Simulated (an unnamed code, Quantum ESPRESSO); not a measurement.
# Complex bands of LiBr, rock salt type, lattice constant set to 5.675 Å, part 3 of 3

How good a tunnel barrier is LiBr, rock salt type, lattice constant set to 5.675 Å?

Quantum ESPRESSO 7.5; plane-wave DFT, PBE, GBRV ultrasoft pseudopotentials; cross-check by the unnamed code with PAW datasets.

So far. Step 2 (SCF with pw.x): The run needed 8 iterations to bring the estimated error under 1e-09 Ry.

The structure was built from a prototype and need not be the compound's stable phase.

## Step 4: Complex band structure, with epsproj = 0.01

Level of this step: complex band structure by pwcond; plane-wave DFT, PBE, GBRV ultrasoft pseudopotentials (Quantum ESPRESSO).

A sensitivity test on the input.

Contents of cbs.w.in:

```
&inputcond
  outdir = './out'
  prefixl = 'scf'
  band_file = 'cbs.w'
  ikind = 0
  ewind = 4.0
  epsproj = 0.01
  nz1 = 7
  energy0 = 6.9
  denergy = -0.23
/
4
  0.00000000 0.00000000 1.00000000
  0.50000000 0.00000000 1.00000000
  0.50000000 0.50000000 1.00000000
  0.25000000 0.00000000 1.00000000
40
```

Started as:

```sh
OMP_NUM_THREADS=1 mpirun -n 2 pwcond.x -in cbs.w.in > cbs.w.out
```

Numbers of over 12 decimals in the logs are rounded to 6 here.

The log of the run:

```text
[banner, memory and clock lines left out]
Program PWCOND v.7.5 starts
[citation notice left out]

[...]
./out/scf.save/

     IMPORTANT: XC functional enforced from input :
     Exchange-correlation= PBE
                           (   1   4   3   4   0   0   0)
     Any further DFT definition will be discarded
     Please, verify this is what you really want

     Reading collected, re-writing distributed wavefunctions

===== INPUT FILE containing the left lead =====

     GEOMETRY:

     lattice parameter (alat)  =       7.5832  a.u.
     the volume                =     616.6862 (a.u.)^3
     the cross section         =      57.5042 (a.u.)^2
     l of the unit cell        =       1.4142 (alat)
     number of atoms/cell      =            4
     number of atomic types    =            2

     crystal axes: (cart. coord. in units of alat)
               a(1) = (  1.0000  0.0000  0.0000 )
               a(2) = (  0.0000  1.0000  0.0000 )
               a(3) = (  0.0000  0.0000  1.4142 )

   Cartesian axes

     site n.     atom                  positions (alat units)
          1        Li     tau(  1)=(  0.0000  0.0000  1.4142  )
          2        Br     tau(  2)=(  0.5000  0.5000  1.4142  )
          3        Li     tau(  3)=(  0.5000  0.5000  0.7071  )
          4        Br     tau(  4)=(  0.0000  0.0000  0.7071  )

     nr1s                      =           32
     nr2s                      =           32
     nr3s                      =           45
     nr1sx                     =           32
     nr2sx                     =           32
     nr3sx                     =           45
     nr1                       =           36
     nr2                       =           36
     nr3                       =           50
     nr1x                      =           36
     nr2x                      =           36
     nr3x                      =           50

 _______________________________
  Radii of nonlocal spheres:

     type       ibeta     ang. mom.          radius (alat units)
       Li         1         0                    0.2659
       Li         2         0                    0.2659
       Li         3         0                    0.2659
       Li         4         1                    0.2659
       Li         5         1                    0.2659
       Br         1         0                    0.2653
       Br         2         0                    0.2653
       Br         3         1                    0.2653
       Br         4         1                    0.2653
       Br         5         2                    0.2653
       Br         6         2                    0.2653
----- General information -----

----- Complex band structure calculation -----

     nrx                       =           32
     nry                       =           32
     nz1                       =            7

     energy0               =         6.9E+00
     denergy               =        -2.3E-01
     nenergy               =         40
     ecut2d                =         4.0E+01
     ewind                 =         4.0E+00
     epsproj               =         1.0E-02

     number of k_|| points=    4
                       cryst. coord.
        k(    1) = (   0.0000000   0.0000000), wk =   0.2500000
        k(    2) = (   0.5000000   0.0000000), wk =   0.2500000
        k(    3) = (   0.5000000   0.5000000), wk =   0.2500000
        k(    4) = (   0.2500000   0.0000000), wk =   0.2500000
----- Information about left lead -----

     nocros                   =           27
     noins                    =           27
     norb                     =           81
     norbf                    =           81
     nrz                      =           45

      iorb      type   ibeta   ang. mom.   m       position (alat)
        1        1       1        0        1   taunew(   1)=(  0.0000  0.0000  0.0000)
        2        1       2        0        1   taunew(   2)=(  0.0000  0.0000  0.0000)
[...]
81        2       6        2        5   taunew(  81)=(  0.5000  0.5000  1.4142)
 ngper, shell number =          185          28
 ngper, n2d =          185          42
---  E-Ef =    6.9000000  k =    0.0000000   0.0000000
---  ie =          1  ik =          1
 Nchannels of the left tip =            0
 Right moving states:
   k1(2pi/a)   k2(2pi/a)   E-Ef (eV)
 Left moving states:
   k1(2pi/a)   k2(2pi/a)   E-Ef (eV)

---  E-Ef =    6.6700000  k =    0.0000000   0.0000000
---  ie =          2  ik =          1
 Nchannels of the left tip =            2
 Right moving states:
   k1(2pi/a)   k2(2pi/a)   E-Ef (eV)
   0.3585678  -0.0000000   6.6700000
   0.4825904  -0.0000000   6.6700000
 Left moving states:
   k1(2pi/a)   k2(2pi/a)   E-Ef (eV)
  -0.3585678  -0.0000000   6.6700000
  -0.4825904  -0.0000000   6.6700000
[... further energies and points left out ...]
---  E-Ef =   -1.8400000  k =    0.2500000   0.0000000
---  ie =         39  ik =          4
 Nchannels of the left tip =            1
 Right moving states:
   k1(2pi/a)   k2(2pi/a)   E-Ef (eV)
  -0.4524494   0.0000000  -1.8400000
 Left moving states:
   k1(2pi/a)   k2(2pi/a)   E-Ef (eV)
   0.4524494  -0.0000000  -1.8400000

---  E-Ef =   -2.0700000  k =    0.2500000   0.0000000
---  ie =         40  ik =          4
 Nchannels of the left tip =            1
 Right moving states:
   k1(2pi/a)   k2(2pi/a)   E-Ef (eV)
   0.3794261   0.0000000  -2.0700000
 Left moving states:
   k1(2pi/a)   k2(2pi/a)   E-Ef (eV)
  -0.3794261  -0.0000000  -2.0700000

[...]
```

The changed values were drawn from a wide range, not chosen for quality; the comparison shows what they did here together.

Beside the run it was changed from:

```tsv
quantity	this run	unchanged run	difference
peak of the smallest κ at the zone centre (Å⁻¹)	0.357	0.357	0
peak of the smallest κ at (1/2, 0) (Å⁻¹)	0.398	0.4	-0.0020
peak of the smallest κ at (1/2, 1/2) (Å⁻¹)	0.54	0.542	-0.0020
```

The physical values in this table move by up to 0.5 %.

## Step 5: The same in the unnamed code

A second code with its own PAW datasets, on the same atoms.

Level of this step: plane-wave DFT, PBE, unnamed-code PAW (unnamed code).

Contents of input.yaml:

```yaml
crystal:
  lattice:
    - [4.0128309832, 0.0, 0.0]
    - [0.0, 4.0128309832, 0.0]
    - [0.0, 0.0, 5.675]
  atoms:
    - { symbol: Li, position: [0.0, 0.0, 0.0] }
    - { symbol: Br, position: [0.5, 0.5, 0.0] }
    - { symbol: Li, position: [0.5, 0.5, 0.5] }
    - { symbol: Br, position: [0.0, 0.0, 0.5] }
kpoints:
  mp_grid: { grid: [6, 6, 6] }
hamiltonian:
  xc: pbe
scf:
  occupations: { method: fixed }
  convergence: { dr2_threshold: 1.0e-09 }
output:
  transmission:
    leads: [[0, 0]]
    kpoints: [[0, 0], [0.5, 0], [0.5, 0.5], [0.25, 0]]
    e_range: [-2.07, 6.9]
    de: 0.23
```

Started as:

```sh
dft run input.yaml --threads 2 --pin off --max-ram 4096MiB --backend cpu --events-out ev --progress --plain --runs-dir out
```

The log of the run:

```text
Engine: dft, aarch64-unknown-linux-gnu
Pseudopotentials: kind: paw
Pseudopotential: Li, paw, valence charge 3, recommended cutoff 420 eV (normal), Li.paw
Pseudopotential: Br, paw, valence charge 7, recommended cutoff 420 eV (normal), Br.paw
Functional definition: PBE
  parameter kappa = 0.804
  parameter beta = 0.066725
  exchange = pbe_x(kappa = kappa, mu = beta*pi^2/3)
  correlation = pbe_c(beta = beta)
Crystal: 4 atoms, lattice volume = 91.383 Å³
Basis set: ecut = 420 eV, 1787 PW (Γ)
Bands: 14, of which v1, the nominal top of the filled ones, is band 10 counted from 1 (9 counted from 0)
Symmetry: 32 space group operations
Space group: Fm-3m (ITA 225), of the structure as read, at distance tolerance 4.5e-5 Å
k-points: 40 of 216
Non-local potential: Li, projectors of the file, l = 0: 3, l = 1: 2, l = 2: 1
Non-local potential: Br, projectors of the file, l = 0: 2, l = 1: 2, l = 2: 2
PAW form: soft (Blöchl's): semilocal exchange-correlation on the pseudo side does not see the compensation charge
PAW one-centre angular grid: Li, 110 points (default); XC on 64 Gauss nodes
PAW one-centre angular grid: Br, 110 points (default); XC on 64 Gauss nodes
Initial density: superposition of atomic densities (neutral atoms: chi_scale 0, normalization atom), corrected by the library's trained network
Initial wavefunctions: pseudopotential atomic-orbital guess
Functional: x = pbe(κ = 0.804, μ = 0.219515), c = pbe(β = 0.066725)
SCF iter   1: F=—  HF=-5981.870407 eV  |F-HF|=—  |Δ(HF+E_count)|=         —  Δρ=4.57e-4  dr2=3.33e-4  ethr=1.77e-3  ⟨swp⟩=5.3  Hψ=2635  notcnv=0  defer=56
preconditioner: auto → none  [insulator: Δε(μ)=4.556 eV  Ē_g=11.402 eV  n_scr=14 (ndim 8)  ℏωp=15.5 eV  f_vac=0.000  ε∞_Penn≈2.9]
SCF iter   2: F=—  HF=-5981.870325 eV  |F-HF|=—  |Δ(HF+E_count)|=   8.14e-5  Δρ=1.12e-4  dr2=8.83e-6  ethr=1.67e-6  ⟨swp⟩=3.1  Hψ=1503  notcnv=0  defer=80
SCF iter   3: F=—  HF=-5981.870308 eV  |F-HF|=—  |Δ(HF+E_count)|=   1.68e-5  Δρ=4.77e-5  dr2=1.13e-6  ethr=4.41e-8  ⟨swp⟩=2.1  Hψ=926  notcnv=0  defer=74
SCF iter   4: F=—  HF=-5981.870304 eV  |F-HF|=—  |Δ(HF+E_count)|=   4.00e-6  Δρ=2.38e-6  dr2=3.66e-9  ethr=5.64e-9  ⟨swp⟩=2.0  Hψ=960  notcnv=0  defer=47
iter 5 did not close the SCF: its close was put off for the readings that it lacked (scf_convergence_deferred on its scf_iter line)
SCF iter   5: F=-5981.870304 eV  HF=-5981.870304 eV  |F-HF|=6.37e-11  |Δ(HF+E_count)|=   5.10e-9  Δρ=4.10e-7  dr2=1.18e-10  ethr=1.83e-11  ⟨swp⟩=2.3  Hψ=929  notcnv=0  defer=47
SCF iter   6: F=-5981.870304 eV  HF=-5981.870304 eV  |F-HF|=1.82e-12  |Δ(HF+E_count)|=  1.82e-11  Δρ=4.79e-8  dr2=2.64e-12  ethr=1.00e-12  ⟨swp⟩=4.3  Hψ=2562  notcnv=0
SCF 1 converged in 6 iterations: F = -5981.870304 eV  dr2 = 2.64e-12
  greatest PAW one-centre occupation: 1.000 electrons in one spin orbital (limit 2), on the Li atom at site 2 (counted from 0), in its partial waves of l = 0
transmission: 11 of 44 steps passed
transmission: 22 of 44 steps passed
transmission: 33 of 44 steps passed
transmission: 44 of 44 steps passed
SCF converged after 6 iterations
Free energy (F): -5981.870304 eV
Harris-Foulkes:  -5981.870304 eV  (|F-HF|=1.82e-12)
Internal energy: -5981.870304 eV  (E = F + TS)
E sigma→0 (E₀):  -5981.870304 eV
Fermi energy:    1.277320 eV
--- Per-component energies (eV) ---
  E_band       = -217.336019
  E_kinetic    = 309.179241
  E_local      = -659.405978  (includes V_loc(G=0)·N_el)
  E_nonlocal   = 73.843413
  E_hartree    = 171.542762
  E_xc         = -550.937077
  E_vxc        = -235.363192  (∫ρ·V_xc dr)
  E_paw        = -4535.213969  (= ΣΔE_a)
  E_vpaw       = -48.675077  (= ΣTr[D̂ρ^β])
  E_aug_tail   = 0.000026  (compensation charges beyond the density's cutoff)
  E_ewald      = -790.878723
  E_smearing   = -0.000000  (= −TS)
  E_closure    = -0.000000  (closes the sum)
  Σ components = -5981.870304   (vs F -5981.870304, Δ=0.00e0)
--- Band table (eV; the first three rows and the last of 40) ---
  k-point 0: bands = [... 6 lower, 0.3078, 1.2733, 1.2734, 1.2734, 5.8379, 7.3702, 8.5209, 11.6993]
  k-point 1: bands = [... 6 lower, 0.3645, 1.0449, 1.1990, 1.1990, 6.1874, 7.4997, 8.6408, 11.2162]
  k-point 2: bands = [... 6 lower, 0.5243, 0.5243, 1.0041, 1.0041, 7.0645, 7.8588, 8.9978, 10.2264]
  k-point 39: bands = [... 6 lower, -0.5494, -0.5494, 0.2965, 0.2965, 8.9674, 8.9674, 9.6455, 9.6455]
--- Transmission ---
  basis      : 137 plane waves across, 11 finite elements along
  points     : 4, as listed
  energies   : 40 from -2.070000 to 6.900000 eV about the Fermi level, 0.230000 eV apart; the leads are filled to 2.280293 eV, and channels, transmission and decay are at 2.300000 eV
  crystal 0  : Li2Br2, at the sites [0, 0], period 5.6750 Å: whole cells are its period
    offset         : up to 0.0000 Å between an atom of the period and one for which it stands
    channels       : 0.000000e0 a spin
    conductance    : none, the energies end too early or step too widely for 300 K: set another output.transmission.e_range or a lower de, or, where they end at an eighth of basis.ecutwfc, a higher one
    slowest decay  : 0.3546 /Å at (0.0000, 0.0000)
```

Run time: 21 s. Hardware: 2 threads; peak memory 0.4 GiB.

This step gave:

- free energy: -5981.8703 eV
- symmetry operations: 32
- slowest decay at the grid energy nearest mid-gap: 0.3546 Å⁻¹
- peak of the smallest κ at the zone centre: 0.3569 Å⁻¹
- peak of the smallest κ at (1/2, 0): 0.3996 Å⁻¹
- peak of the smallest κ at (1/4, 0): 0.4501 Å⁻¹
- valence top, on the run's zero: 1.277 eV

K across = (0, 0) in the cell's reciprocal vectors; values within 0.0025 1/Å of each other count once, columns are sorted by size at each energy, a dash where no further value was kept. The Im kz of the slowest decaying states by energy, zero at the highest filled level of the SCF mesh:

```tsv
energy (eV)	decay 1 (Å⁻¹)	decay 2 (Å⁻¹)	decay 3 (Å⁻¹)
-2.07	0.733	1.43	-
-1.61	0.578	1.40	-
-1.15	0.320	1.37	-
-0.69	1.34	1.47	-
-0.46	1.32	1.45	-
0.00	0.0236	0.0416	1.29
0.46	0.234	0.412	1.26
0.92	0.304	0.539	1.23
1.38	0.340	0.617	1.19
1.84	0.355	0.671	1.16
2.30	0.355	0.710	1.13
2.53	0.349	0.726	1.11
2.99	0.327	0.751	1.08
3.45	0.290	0.770	0.980
3.91	0.232	0.786	0.818
4.37	0.131	0.700	0.799
4.83	0.585	0.814	0.818
5.29	0.460	0.737	0.836
5.52	0.387	0.693	0.861
5.98	0.171	0.594	0.872
6.44	0.475	0.835	1.26
6.90	0.0677	0.311	0.794
```

K across = (0, 0) in the cell's reciprocal vectors. The Re kz of states that move upwards by energy, zero at the highest filled level of the SCF mesh:

```tsv
energy (eV)	channel 1 (Å⁻¹)	channel 2 (Å⁻¹)	channel 3 (Å⁻¹)
-2.07	0.323	-	-
-1.61	0.487	-	-
-1.15	-0.481	-	-
-0.69	-0.345	0.424	0.424
-0.46	-0.508	-0.508	-0.271
0.00	-	-	-
0.46	-	-	-
0.92	-	-	-
1.38	-	-	-
1.84	-	-	-
2.30	-	-	-
2.53	-	-	-
2.99	-	-	-
3.45	-	-	-
3.91	-	-	-
4.37	-	-	-
4.83	0.161	-	-
5.29	0.274	-	-
5.52	0.320	-	-
5.98	0.403	-	-
6.44	0.306	0.488	-
6.90	-	-	-
```

K across = (1/2, 0) in the cell's reciprocal vectors; values within 0.0025 1/Å of each other count once, columns are sorted by size at each energy, a dash where no further value was kept. Table of Im kz of the slowest decaying states by energy, zero at the highest filled level of the SCF mesh:

```tsv
energy (eV)	decay 1 (Å⁻¹)	decay 2 (Å⁻¹)	decay 3 (Å⁻¹)
-2.07	1.17	1.44	-
-1.84	0.0713	1.13	1.42
-1.38	0.0872	1.04	1.40
-1.15	0.979	1.39	-
-0.92	0.912	1.38	-
-0.46	0.680	1.36	-
-0.23	1.34	-	-
0.00	0.176	0.655	1.33
0.46	0.283	0.810	1.31
0.69	0.315	0.842	1.29
0.92	0.340	0.862	1.28
1.38	0.373	0.883	1.25
1.61	0.384	0.887	1.24
1.84	0.392	0.888	1.23
2.30	0.399	0.882	1.20
2.53	0.400	0.877	1.18
2.99	0.393	0.860	1.15
3.22	0.387	0.850	1.14
3.45	0.378	0.839	1.12
3.91	0.353	0.812	1.09
4.14	0.337	0.797	1.08
4.37	0.316	0.781	1.06
4.83	0.261	0.744	1.03
5.06	0.223	0.724	1.02
5.29	0.169	0.702	1.00
5.75	0.655	0.972	-
5.98	0.628	0.959	-
6.21	0.599	0.947	-
6.67	0.532	0.931	1.46
6.90	0.0997	0.493	0.933
```

K across = (1/2, 1/2) in the cell's reciprocal vectors; values within 0.0025 1/Å of each other count once, columns are sorted by size at each energy, a dash where no further value was kept. The Im kz of the slowest decaying states by energy, zero at the highest filled level of the SCF mesh:

```tsv
energy (eV)	decay 1 (Å⁻¹)	decay 2 (Å⁻¹)	decay 3 (Å⁻¹)
-2.07	1.38	-	-
-1.84	1.35	-	-
-1.38	1.02	1.49	-
-1.15	0.780	-	-
-0.92	0.109	0.511	-
-0.46	0.322	0.804	-
-0.23	0.373	0.827	-
0.00	0.412	0.836	-
0.46	0.467	0.833	-
0.69	0.487	0.826	-
0.92	0.502	0.816	-
1.38	0.525	0.791	-
1.61	0.532	0.777	-
1.84	0.537	0.761	-
2.30	0.542	0.726	-
2.53	0.542	0.707	-
2.99	0.537	0.665	-
3.22	0.533	0.642	-
3.45	0.527	0.618	1.49
3.91	0.511	0.566	1.44
4.14	0.502	0.537	1.42
4.37	0.490	0.506	1.40
4.83	0.436	0.463	1.35
5.06	0.395	0.447	1.33
5.29	0.350	0.428	1.31
5.75	0.230	0.385	1.26
5.98	0.132	0.359	1.23
6.21	0.329	1.21	-
6.67	0.252	1.15	-
6.90	0.198	1.12	-
```

K across = (1/4, 0) in the cell's reciprocal vectors; values within 0.0025 1/Å of each other count once, columns are sorted by size at each energy, a dash where no further value was kept. Table of Im kz of the slowest decaying states by energy, zero at the highest filled level of the SCF mesh:

```tsv
energy (eV)	decay 1 (Å⁻¹)	decay 2 (Å⁻¹)	decay 3 (Å⁻¹)
-2.07	0.123	0.848	1.44
-1.84	0.150	0.786	1.43
-1.61	0.0544	0.715	1.42
-1.38	0.629	1.40	1.47
-1.15	0.520	1.39	1.45
-0.92	0.0779	0.363	1.38
-0.69	0.125	1.37	1.40
-0.46	0.100	1.35	1.37
-0.23	1.34	1.35	-
0.00	0.0808	0.146	1.32
0.46	0.296	0.504	1.26
0.69	0.337	0.595	1.23
0.92	0.367	0.667	1.19
1.15	0.391	0.731	1.15
1.38	0.409	0.792	1.10
1.61	0.424	0.865	1.04
1.84	0.434	0.952	1.22
2.07	0.442	0.951	1.20
2.30	0.447	0.947	1.19
2.53	0.450	0.942	1.17
2.76	0.450	0.936	1.16
2.99	0.448	0.928	1.14
3.22	0.444	0.919	1.13
3.45	0.437	0.908	1.11
3.68	0.429	0.897	1.10
3.91	0.417	0.884	1.08
4.14	0.403	0.871	1.07
4.37	0.386	0.857	1.06
4.83	0.339	0.825	0.835
5.06	0.306	0.759	0.808
5.29	0.260	0.687	0.789
5.52	0.186	0.616	0.770
5.75	0.152	0.541	0.749
5.98	0.261	0.458	0.727
6.21	0.301	0.360	0.704
6.44	0.216	0.323	0.679
6.67	0.335	0.653	0.884
6.90	0.122	0.342	0.624
```

## Step 6: A check by hand

T falls as exp(−2κd). With κ = 0.355 1/Å, 10 Å of barrier pass exp(−2 × 0.355 × 10) = 8.2e-4 of that channel, interfaces aside.

## Step 7: Outcome

```json
{
  "gap on the SCF mesh": "4.56 eV",
  "smallest κ at mid-gap among the four k points, at the zone centre": "0.355 Å⁻¹",
  "peak of the smallest κ in the stop band at the zone centre": "0.357 Å⁻¹",
  "peak of the smallest κ in the stop band at (1/2, 0)": "0.400 Å⁻¹",
  "peak of the smallest κ in the stop band at (1/2, 1/2)": "0.542 Å⁻¹",
  "peak of the smallest κ in the stop band at (1/4, 0)": "0.450 Å⁻¹",
  "energy of the peak at the zone centre, over the highest filled level": "2.07 eV",
  "peak at the zone centre by the unnamed code": "0.357 Å⁻¹"
}
```

With a gap of 4.56 eV on the mesh, the smallest κ at mid-gap among the four k points, at the zone centre is 0.355 Å⁻¹ (PBE, GBRV ultrasoft). For a barrier with the Fermi level at mid-gap the slowest state found, at the zone centre, loses a factor of ten in probability every 3.2 Å or so. Stop bands away from the zone centre are mostly wider than the gap, so their peaks can lie above the conduction bottom. At the zone centre pwcond's peak is 0.357 and the unnamed code's 0.357 1/Å, 0 % apart. The cell is the a/√2 one, turned by 45°, with two primitive cells, so X along [001] folds onto kz = 0. A semilocal gap is too small, often by a third to a half and by more in narrow-gap crystals, so real barriers decay faster. Spin-orbit coupling is left out; depending on the atoms that carry the levels of interest, it can split and shift them by tens to hundreds of meV.

[Logs are printed without paths, hosts, clocks, repeated set-up lines and the standing remarks that a program may print on its own settings, such as how far it seeks lower states.]

[Hosts, paths, dates, database ids (printed as entryN), source tags and the programs' standing remarks are cut or masked in the printed files.]

[Maps of the electrostatic potential energy from the unnamed code leave out the sawtooth potential of an applied field or a dipole correction, so their vacuum need not be flat; planar profiles and work functions include it.]
